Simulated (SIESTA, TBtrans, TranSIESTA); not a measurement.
# Transport through Au(111) with the stacking steps - - -, part 2 of 4

A study of how the conductance of Au(111) with the stacking steps - - - changes with the level of theory. The current runs along the third cell vector; the first and last atoms are layers of the leads.

SIESTA 5.4.2, TranSIESTA 5.4.2 and TBtrans 5.4.2; PBE, numerical atomic orbitals (DZP), PseudoDojo norm-conserving files converted to PSML; other levels are named step by step (the session's first sound run).

So far. Step 2 (One principal layer of the lead): SIESTA lists orbital radii in bohr. The longest on the lead's atoms, 6.13 bohr, is 3.24 Å, so two such orbitals overlap up to 6.49 Å; the nearest atoms of layers two apart are 9.78 Å apart. The projectors of the pseudopotentials let the Hamiltonian reach a little farther than the overlap. Step 3 (The junction at zero bias, case PBE, DZP): The open region is not held to a fixed charge; it ends 0.0032 electron over neutrality, which is small.

**4. T(E) at 0 V, case PBE, DZP**

This step: PBE, numerical atomic orbitals (DZP), PseudoDojo norm-conserving files converted to PSML; open system by non-equilibrium Green functions (TBtrans 5.4.2).

T(E) comes from the Green function of the saved Hamiltonian with both leads attached, energy by energy.

TBT.fdf reads:

```
TS.Voltage 0 eV
%block TBT.k
  18 0 0 0.0
  0 18 0 0.0
  0 0 1 0.0
%endblock TBT.k
%block TBT.Contour.line
  from -1.02 eV to 1.02 eV
  delta 0.04 eV
  method mid-rule
%endblock TBT.Contour.line
TBT.T.Bulk true
TBT.DOS.Gf true
TBT.T.Eig 0
TBT.Elecs.Eta 0.0001 eV
%include DEV.fdf
```

Run with:

```
OMP_NUM_THREADS=1 mpirun -n 4 tbtrans TBT.fdf > dzp.tbt0.out
```

Output:

```text
[set-up: chosen lines alone; mixer, timer, moment and ruler lines and repeats of a warning are left out throughout]
                           *  WELCOME TO TBtrans  *
reinit: Reading from file TBT.fdf
reinit: System Label: DEV
tbt: Number of transport k-points = 164
tbt: Electronic temperature (reference)             =  300.0000 K
tbt: No applied bias
tbt:           >> Electrodes <<
tbt: >> Left
tbt:   Chemical shift                               =    0.000000 eV
tbt:   Electronic temperature                       =  300.000000 K
tbt:   Electrode self-energy imaginary Eta          =  0.1000E-03 eV
tbt: >> Right
tbt:   Chemical shift                               =    0.000000 eV
tbt:   Electronic temperature                       =  300.000000 K
tbt:   Electrode self-energy imaginary Eta          =  0.1000E-03 eV
ts:              >> TBtrans contour <<
 Left principal cell is perfect!
 Right principal cell is perfect!
Region (9): [A]-device
  [ 4 -- 12 ]
  [ 1 -- 3 ]
  [ 4 -- 5 ]
  [ 13 -- 15 ]
  [ 11 -- 12 ]
Region (6): [TRI] device region
tbt: [memory] sum of electrode and sparse: 3.746 MB
tbt: Estimated file size of DEV.TBT.nc: 9.198 MB
[...]
Currents (ensure entire Fermi function window):
Left -> Right, V [V] / I [A]:  0.00000     V /  0.00000     A
Left -> Right, V [V] / P [W]:  0.00000     V /  0.00000     W
```

Wall time 52 s (4 MPI ranks of Arm Neoverse V1, shared host); peak memory 0.17 GiB.

Numbers from this step:

```yaml
transmission_at_the_fermi_level: 0.7948
open_channels_of_the_lead: 0.8053
conductance: 0.7939 G₀
conductance_per_area: 8.17e14 S/m²
```

One spin. The transmission by energy, zero at the Fermi level:

```csv
energy (eV),transmission
-1.000,0.629
-0.920,0.632
-0.880,0.637
-0.800,0.645
-0.720,0.652
-0.640,0.653
-0.600,0.649
-0.520,0.649
-0.440,0.651
-0.360,0.657
-0.320,0.676
-0.240,0.774
-0.160,0.805
-0.120,0.794
-0.040,0.798
0.000,0.795
0.040,0.791
0.120,0.783
0.160,0.781
0.240,0.777
0.320,0.777
0.360,0.777
0.440,0.782
0.520,0.773
0.600,0.837
0.640,0.846
0.720,0.865
0.800,0.874
0.880,0.876
0.920,0.877
1.000,0.872
```

At the mean Fermi level; k in fractions of b1, b2. Transmission by k, the first 40 of 164 rows:

```csv
k1,k2,weight,t
-0.4444,-8.26e-18,0.006173,0.9973
-0.3889,-1.18e-17,0.006173,0.9999
-0.3333,-2.20e-17,0.006173,0.9994
-0.2778,1.34e-17,0.006173,0.9992
-0.2222,-4.13e-18,0.006173,0.9998
-0.1667,-1.10e-17,0.006173,0.9999
-0.1111,-2.07e-18,0.006173,0.9999
-0.05556,-1.03e-18,0.006173,9.15e-9
0,0,0.003086,1.40e-10
0.5,1.20e-17,0.003086,0.9759
-0.4444,0.05556,0.006173,0.8847
-0.3889,0.05556,0.006173,0.9998
-0.3333,0.05556,0.006173,0.9997
-0.2778,0.05556,0.006173,0.9988
-0.2222,0.05556,0.006173,0.9994
-0.1667,0.05556,0.006173,0.9999
-0.1111,0.05556,0.006173,0.9999
-0.05556,0.05556,0.006173,0.9999
0,0.05556,0.006173,9.15e-9
0.05556,0.05556,0.006173,9.15e-9
0.1111,0.05556,0.006173,0.9999
0.1667,0.05556,0.006173,0.9999
0.2222,0.05556,0.006173,0.9999
0.2778,0.05556,0.006173,0.9994
0.3333,0.05556,0.006173,0.9988
0.3889,0.05556,0.006173,0.9997
0.4444,0.05556,0.006173,0.9998
0.5,0.05556,0.006173,0.8847
-0.4444,0.1111,0.006173,7.90e-14
-0.3889,0.1111,0.006173,0.8477
-0.3333,0.1111,0.006173,0.9999
-0.2778,0.1111,0.006173,0.9984
-0.2222,0.1111,0.006173,0.9982
-0.1667,0.1111,0.006173,0.9995
-0.1111,0.1111,0.006173,0.9999
-0.05556,0.1111,0.006173,0.9999
0,0.1111,0.006173,0.9999
0.05556,0.1111,0.006173,0.9999
0.1111,0.1111,0.006173,0.9999
0.1667,0.1111,0.006173,0.9999
```

Mulliken DOS an atom, one spin over height of the atomic layer and energy from the Fermi level.

Ten even steps from '_' (0.094 states/eV) to '@' (0.257 states/eV), each cell a mean:
```
--::..::::..::::--
--::::----::::::--
==----====------==
++++++++++++++++++
++============++++
::............::::
..................
....__....__......
..................
::::........::..::
::::::::::::::::::
------====----::::
====++****++======
**##%%%%%%%%##****
%%****====**##%%@@
..____________....
__________________
__________________
..____....______..
................::
::::::::::::::::::
++====++++========
```
Columns: height of the atomic layer (Å) from 8.43 to 27.7; rows upwards: energy from the Fermi level (eV) from -1 to 1.

One spin. Open channels of the lead against energy, zero at the Fermi level:

energy (eV), open channels of the lead and a bar from the least value:
```
   -1.000      0.669 
   -0.920      0.669 
   -0.800      0.670 
   -0.720      0.670 
   -0.600      0.676 #
   -0.520      0.676 #
   -0.440      0.713 ######
   -0.320      0.803 ###################
   -0.240      0.824 ######################
   -0.160      0.824 ######################
   -0.040      0.805 ###################
    0.000      0.805 ###################
    0.040      0.805 ###################
    0.160      0.805 ###################
    0.240      0.805 ###################
    0.320      0.805 ###################
    0.440      0.805 ###################
    0.520      0.805 ###################
    0.600      0.861 ###########################
    0.720      0.879 ##############################
    0.800      0.879 ##############################
    0.920      0.879 ##############################
    1.000      0.879 ##############################
```

One spin; device region. The density of states, device by energy, zero at the Fermi level; read off at these points:

```csv
energy (eV),"density of states, device (states/eV)"
-1.000,1.72
-0.960,1.46
-0.880,1.21
-0.840,1.15
-0.800,1.12
-0.720,1.03
-0.680,0.971
-0.640,0.929
-0.560,0.871
-0.520,0.855
-0.440,0.917
-0.400,0.930
-0.360,1.14
-0.280,2.39
-0.240,1.95
-0.200,1.75
-0.120,1.46
-0.080,1.39
-0.040,1.32
0.000,1.26
0.040,1.21
0.080,1.17
0.120,1.13
0.200,1.08
0.240,1.06
0.280,1.04
0.360,1.02
0.400,1.02
0.440,1.05
0.520,1.07
0.560,1.33
0.600,1.74
0.640,1.47
0.680,1.54
0.720,1.74
0.800,1.39
0.840,1.33
0.880,1.29
0.960,1.23
1.000,1.20
```

The conductance is 0.794 G0. By hand: With G0 = 2e²/h = 77.48 µS, G = 0.794 × 77.48 µS = 61.5 µS, a resistance of 16.3 kΩ a cell. Per area that is a resistance of 0.00122 Ω µm².

**5. The junction at zero bias, case functional LDA**

This step: LDA, numerical atomic orbitals (DZP), PseudoDojo norm-conserving files converted to PSML; open system by non-equilibrium Green functions (TranSIESTA 5.4.2).

Changed here: functional LDA. The functional moves the levels of the channel against the Fermi level. The electrode was run again at this level first.

DEV.fdf reads:

```
SystemLabel DEV
NumberOfAtoms 15
NumberOfSpecies 1
%block ChemicalSpeciesLabel
  1 79 Au
%endblock ChemicalSpeciesLabel
LatticeConstant 1.0 Ang
%block LatticeVectors
  2.948635 0.000000 0.000000
  1.474318 2.553593 0.000000
  0.000000 0.000000 36.113259
%endblock LatticeVectors
AtomicCoordinatesFormat Ang
%block AtomicCoordinatesAndAtomicSpecies
  0.000000 0.000000 1.203775 1
  1.474318 0.851198 3.611326 1
  2.948635 1.702395 6.018877 1
  0.000000 0.000000 8.426427 1
  1.474318 0.851198 10.833978 1
  2.948635 1.702395 13.241528 1
  1.474318 0.851198 15.649079 1
  0.000000 0.000000 18.056630 1
  2.948635 1.702395 20.464180 1
  0.000000 0.000000 22.871731 1
  1.474318 0.851198 25.279282 1
  2.948635 1.702395 27.686832 1
  0.000000 0.000000 30.094383 1
  1.474318 0.851198 32.501933 1
  2.948635 1.702395 34.909484 1
%endblock AtomicCoordinatesAndAtomicSpecies
XC.Functional LDA
XC.Authors PW92
PAO.BasisSize DZP
PAO.EnergyShift 0.01 Ry
PAO.SplitNorm 0.15
Mesh.Cutoff 300 Ry
ElectronicTemperature 300 K
Spin non-polarized
MaxSCFIterations 200
SCF.MustConverge true
SCF.DM.Tolerance 0.002
SCF.H.Tolerance 0.03 eV
TS.SCF.DM.Tolerance 0.0001
TS.SCF.H.Tolerance 2.205e-04 Ry
SCF.Mixer.Method Pulay
SCF.Mixer.Weight 0.05
SCF.Mixer.History 10
WriteMullikenPop 1
%block kgrid.MonkhorstPack
  10 0 0 0.0
  0 10 0 0.0
  0 0 2 0.0
%endblock kgrid.MonkhorstPack
%block TS.Elecs
  Left
  Right
%endblock TS.Elecs
%block TS.Elec.Left
  HS ELEC.TSHS
  DM-init bulk
  chemical-potential Left
  semi-inf-direction -A3
  electrode-position 1
  bulk true
  Eta 0.0001 eV
  Out-of-core true
  tbt.Out-of-core false
%endblock TS.Elec.Left
%block TS.Elec.Right
  HS ELEC.TSHS
  DM-init bulk
  chemical-potential Right
  semi-inf-direction +A3
  electrode-position end -1
  bulk true
  Eta 0.0001 eV
  Out-of-core true
  tbt.Out-of-core false
%endblock TS.Elec.Right
%block TS.ChemPots
  Left
  Right
%endblock TS.ChemPots
%block TS.ChemPot.Left
  mu V/2
  contour.eq
    begin
      C-Left
      T-Left
    end
%endblock TS.ChemPot.Left
%block TS.Contour.C-Left
  part circle
  from -130.0 eV + V/2 to -10 kT + V/2
  points 40
  method g-legendre
%endblock TS.Contour.C-Left
%block TS.Contour.T-Left
  part tail
  from prev to inf
  points 10
  method g-fermi
%endblock TS.Contour.T-Left
%block TS.ChemPot.Right
  mu -V/2
  contour.eq
    begin
      C-Right
      T-Right
    end
%endblock TS.ChemPot.Right
%block TS.Contour.C-Right
  part circle
  from -130.0 eV - V/2 to -10 kT - V/2
  points 40
  method g-legendre
%endblock TS.Contour.C-Right
%block TS.Contour.T-Right
  part tail
  from prev to inf
  points 10
  method g-fermi
%endblock TS.Contour.T-Right
TS.Elecs.Neglect.Principal true
TS.Contours.Eq.Pole 2.5 eV
%block TS.Contours.nEq
  neq
%endblock TS.Contours.nEq
%block TS.Contour.nEq.neq
  part line
  from -|V|/2 - 5 kT to |V|/2 + 5 kT
  delta 0.02 eV
  method mid-rule
%endblock TS.Contour.nEq.neq
Diag.ParallelOverK true
SaveElectrostaticPotential true
DM.UseSaveDM true
SolutionMethod transiesta
TS.Voltage 0 eV
TS.SCF.dQ.Converge false
TS.Contours.nEq.Eta 0.005 eV
```

Run with:

```
OMP_NUM_THREADS=1 mpirun -n 4 siesta DEV.fdf > lda.scf0.out
```

Output:

```text
[...]
initatomlists: Number of atoms, orbitals, and projectors:     15   285   375
siesta: k-grid: Number of k-points = 116
ts: Voltage                                         =    0.0000 Volts
Attempting to read DM, EDM from TSDE file... Failed...
Attempting to read DM from file... Failed...
InitMesh: MESH = 30 x 30 x 384 = 345600
[...]
iscf     Eharris(eV)        E_KS(eV)     FreeEng(eV)     dDmax    Ef(eV) dHmax(eV)
[...]
ts-scf:   12   -67485.764040   -67485.745653   -67485.745653  0.000590 -3.268276  0.012690
[...]
ts-scf:   14   -67485.746405   -67485.746356   -67485.746356  0.000026 -3.268276  0.003300
ts-q:   170.563    56.565     0.438    56.565     0.438  0.354E-02
ts-scf:   15   -67485.747012   -67485.746666   -67485.746666  0.000093 -3.268276  0.000484
[...]
SCF Convergence by DM+H criterion
max |DM_out - DM_in|         :     0.0000933437
max |H_out - H_in|      (eV) :     0.0004838979
     Q(TS) - Q(dev)          :     0.0035442036
SCF cycle converged after 15 iterations
Total charge                  [Q]  :    285.00354
Excess charge                [dQ]  :  3.54420E-03
siesta:         Total =  -60207.397864
siesta:         Fermi =      -3.268276
Job completed
```

Run time: 2 min. Hardware: 4 MPI ranks; peak memory 0.82 GiB.

The open region is not held to a fixed charge; it ends 0.0035 electron over neutrality, which is small.

**6. Transmission at zero bias, case functional LDA**

This step: LDA, numerical atomic orbitals (DZP), PseudoDojo norm-conserving files converted to PSML; open system by non-equilibrium Green functions (TBtrans 5.4.2).

TBT.fdf is that of step 4.

Run with:

```
OMP_NUM_THREADS=1 mpirun -n 4 tbtrans TBT.fdf > lda.tbt0.out
```

Output:

```text
[set-up: chosen lines alone; mixer, timer, moment and ruler lines and repeats of a warning are left out throughout]
                           *  WELCOME TO TBtrans  *
reinit: Reading from file TBT.fdf
reinit: System Label: DEV
tbt: Number of transport k-points = 164
tbt: Electronic temperature (reference)             =  300.0000 K
tbt: No applied bias
tbt:           >> Electrodes <<
tbt: >> Left
tbt:   Chemical shift                               =    0.000000 eV
tbt:   Electronic temperature                       =  300.000000 K
[...]
tbt:   Electronic temperature                       =  300.000000 K
tbt:   Electrode self-energy imaginary Eta          =  0.1000E-03 eV
ts:              >> TBtrans contour <<
 Left principal cell is perfect!
 Right principal cell is perfect!
Region (9): [A]-device
  [ 4 -- 12 ]
  [ 1 -- 3 ]
  [ 4 -- 5 ]
  [ 13 -- 15 ]
  [ 11 -- 12 ]
Region (6): [TRI] device region
tbt: [memory] sum of electrode and sparse: 3.746 MB
tbt: Estimated file size of DEV.TBT.nc: 9.198 MB
[...]
Currents (ensure entire Fermi function window):
Left -> Right, V [V] / I [A]:  0.00000     V /  0.00000     A
Left -> Right, V [V] / P [W]:  0.00000     V /  0.00000     W
```

Elapsed: 52 s, on 4 MPI ranks; peak memory 0.18 GiB.

One spin. Transmission against energy, zero at the Fermi level:

energy (eV), transmission and a bar from the least value:
```
   -1.000      0.628 
   -0.920      0.628 
   -0.880      0.634 #
   -0.800      0.641 ##
   -0.720      0.649 ###
   -0.640      0.652 ###
   -0.600      0.648 ##
   -0.520      0.648 ##
   -0.440      0.650 ###
   -0.360      0.655 ###
   -0.320      0.664 ####
   -0.240      0.770 #################
   -0.160      0.788 ###################
   -0.120      0.795 ####################
   -0.080      0.798 ####################
   -0.040      0.797 ####################
    0.000      0.794 ####################
    0.040      0.789 ###################
    0.120      0.781 ###################
    0.160      0.779 ##################
    0.240      0.775 ##################
    0.320      0.775 ##################
    0.360      0.776 ##################
    0.440      0.780 ##################
    0.520      0.773 ##################
    0.600      0.838 #########################
    0.640      0.847 ##########################
    0.720      0.866 #############################
    0.800      0.873 ##############################
    0.880      0.877 ##############################
    0.920      0.876 ##############################
    1.000      0.870 #############################
```

The conductance is 0.793 G0, within 0.5 % of that of the case PBE, DZP. Per area that is a resistance of 0.00123 Ω µm².

**7. The junction at zero bias, case energy shift 0.02 Ry**

This step: PBE, numerical atomic orbitals (DZP), PseudoDojo norm-conserving files converted to PSML; open system by non-equilibrium Green functions (TranSIESTA 5.4.2).

Changed here: energy shift 0.02 Ry. The energy shift sets how far the orbitals reach: a smaller one gives longer tails, which matter for tunnelling. The electrode was run again at this level first.

DEV.fdf, as its differences from that of step 5:

```diff
@@ -30,6 +30,6 @@
 %endblock AtomicCoordinatesAndAtomicSpecies
-XC.Functional LDA
-XC.Authors PW92
+XC.Functional GGA
+XC.Authors PBE
 PAO.BasisSize DZP
-PAO.EnergyShift 0.01 Ry
+PAO.EnergyShift 0.02 Ry
 PAO.SplitNorm 0.15
```

Run with:

```
OMP_NUM_THREADS=1 mpirun -n 4 siesta DEV.fdf > short.scf0.out
```

Output:

```text
[...]
initatomlists: Number of atoms, orbitals, and projectors:     15   285   375
siesta: k-grid: Number of k-points = 116
ts: Voltage                                         =    0.0000 Volts
Attempting to read DM, EDM from TSDE file... Failed...
Attempting to read DM from file... Failed...
InitMesh: MESH = 30 x 30 x 384 = 345600
[...]
iscf     Eharris(eV)        E_KS(eV)     FreeEng(eV)     dDmax    Ef(eV) dHmax(eV)
[...]
ts-scf:   10   -67798.553144   -67798.552402   -67798.552402  0.000113 -2.148276  0.023119
[...]
ts-scf:   12   -67798.567231   -67798.552123   -67798.552123  0.000819 -2.148276  0.004016
ts-q:   170.477    56.477     0.525    56.477     0.524  0.309E-02
ts-scf:   13   -67798.552330   -67798.552198   -67798.552198  0.000008 -2.148276  0.002075
[...]
SCF Convergence by DM+H criterion
max |DM_out - DM_in|         :     0.0000083037
max |H_out - H_in|      (eV) :     0.0020751651
     Q(TS) - Q(dev)          :     0.0030933953
SCF cycle converged after 13 iterations
Total charge                  [Q]  :    285.00309
Excess charge                [dQ]  :  3.09340E-03
siesta:         Total =  -60455.126969
siesta:         Fermi =      -2.148276
Job completed
```

Elapsed: 1.9 min, on 4 MPI ranks; peak memory 0.79 GiB.

The open region is not held to a fixed charge; it ends 0.0031 electron over neutrality, which is small.

**8. Transmission at zero bias, case energy shift 0.02 Ry**

This step: PBE, numerical atomic orbitals (DZP), PseudoDojo norm-conserving files converted to PSML; open system by non-equilibrium Green functions (TBtrans 5.4.2).

TBT.fdf is that of step 6.

Run with:

```
OMP_NUM_THREADS=1 mpirun -n 4 tbtrans TBT.fdf > short.tbt0.out
```

Output:

```text
[set-up: chosen lines alone; mixer, timer, moment and ruler lines and repeats of a warning are left out throughout]
                           *  WELCOME TO TBtrans  *
reinit: Reading from file TBT.fdf
reinit: System Label: DEV
tbt: Number of transport k-points = 164
tbt: Electronic temperature (reference)             =  300.0000 K
tbt: No applied bias
tbt:           >> Electrodes <<
tbt: >> Left
tbt:   Chemical shift                               =    0.000000 eV
tbt:   Electronic temperature                       =  300.000000 K
[...]
tbt:   Electronic temperature                       =  300.000000 K
tbt:   Electrode self-energy imaginary Eta          =  0.1000E-03 eV
ts:              >> TBtrans contour <<
 Left principal cell is perfect!
 Right principal cell is perfect!
Region (9): [A]-device
  [ 4 -- 12 ]
  [ 1 -- 3 ]
  [ 4 -- 5 ]
  [ 13 -- 15 ]
  [ 11 -- 12 ]
Region (6): [TRI] device region
tbt: [memory] sum of electrode and sparse: 3.695 MB
tbt: Estimated file size of DEV.TBT.nc: 9.198 MB
[...]
Currents (ensure entire Fermi function window):
Left -> Right, V [V] / I [A]:  0.00000     V /  0.00000     A
Left -> Right, V [V] / P [W]:  0.00000     V /  0.00000     W
```

Wall time 51 s (4 MPI ranks); peak memory 0.18 GiB.

One spin. The transmission by energy, zero at the Fermi level:

energy (eV), transmission and a bar from the least value:
```
   -1.000      0.627 
   -0.920      0.629 
   -0.800      0.640 ##
   -0.720      0.648 ###
   -0.600      0.648 ###
   -0.520      0.649 ###
   -0.440      0.651 ###
   -0.320      0.670 #####
   -0.240      0.776 ##################
   -0.160      0.794 ####################
   -0.080      0.799 #####################
   -0.040      0.796 ####################
    0.000      0.791 ####################
    0.040      0.786 ###################
    0.160      0.777 ##################
    0.240      0.774 ##################
    0.320      0.774 ##################
    0.440      0.762 ################
    0.520      0.776 ##################
    0.600      0.839 ##########################
    0.720      0.865 #############################
    0.800      0.873 ##############################
    0.920      0.875 ##############################
    1.000      0.870 #############################
```

The conductance is 0.791 G0, within 0.5 % of that of the case PBE, DZP. Per area that is a resistance of 0.00123 Ω µm².

**9. Self-consistent junction, 0 V, case basis TZP, energy shift 0.002 Ry**

This step: PBE, numerical atomic orbitals (TZP), PseudoDojo norm-conserving files converted to PSML; open system by non-equilibrium Green functions (TranSIESTA 5.4.2).

Changed here: basis TZP, energy shift 0.002 Ry. A smaller basis is cheaper as a rule and a larger one more complete; the conductance shows what that is worth. The electrode was run again at this level first.

DEV.fdf, as its differences from that of step 7:

```diff
@@ -32,4 +32,4 @@
 XC.Authors PBE
-PAO.BasisSize DZP
-PAO.EnergyShift 0.02 Ry
+PAO.BasisSize TZP
+PAO.EnergyShift 0.002 Ry
 PAO.SplitNorm 0.15
```

Run with:

```
OMP_NUM_THREADS=1 mpirun -n 4 siesta DEV.fdf > long.scf0.out
```

Output:

```text
[...]
initatomlists: Number of atoms, orbitals, and projectors:     15   375   375
siesta: k-grid: Number of k-points = 116
ts: Voltage                                         =    0.0000 Volts
Attempting to read DM, EDM from TSDE file... Failed...
Attempting to read DM from file... Failed...
InitMesh: MESH = 30 x 30 x 384 = 345600
[...]
iscf     Eharris(eV)        E_KS(eV)     FreeEng(eV)     dDmax    Ef(eV) dHmax(eV)
[...]
ts-scf:   35   -67823.637723   -67823.635717   -67823.635717  0.000187 -3.780582  0.001249
[...]
ts-scf:   37   -67823.633501   -67823.635728   -67823.635728  0.000349 -3.780582  0.001677
ts-q:   170.899    56.901     0.101    56.901     0.102  0.433E-02
ts-scf:   38   -67823.635444   -67823.635571   -67823.635571  0.000097 -3.780582  0.002848
[...]
SCF Convergence by DM+H criterion
max |DM_out - DM_in|         :     0.0000965103
max |H_out - H_in|      (eV) :     0.0028482007
     Q(TS) - Q(dev)          :     0.0043295444
SCF cycle converged after 38 iterations
Total charge                  [Q]  :    285.00433
Excess charge                [dQ]  :  4.32954E-03
siesta:         Total =  -60485.122639
siesta:         Fermi =      -3.780582
Job completed
```

It took 8.8 min on 4 MPI ranks; peak memory 1.1 GiB.

The open region is not held to a fixed charge; it ends 0.0043 electron over neutrality, which is small.

[end of part 2 of 4]

[Logs are printed without paths, hosts, clocks, repeated set-up lines and the standing remarks that a program may print on its own settings, such as how far it seeks lower states.]

[Hosts, paths, dates, database ids (printed as entryN), source tags and the programs' standing remarks are cut or masked in the printed files.]

[The hand estimate by Mott's formula is printed only where it lies within 25 % of the full integral.]
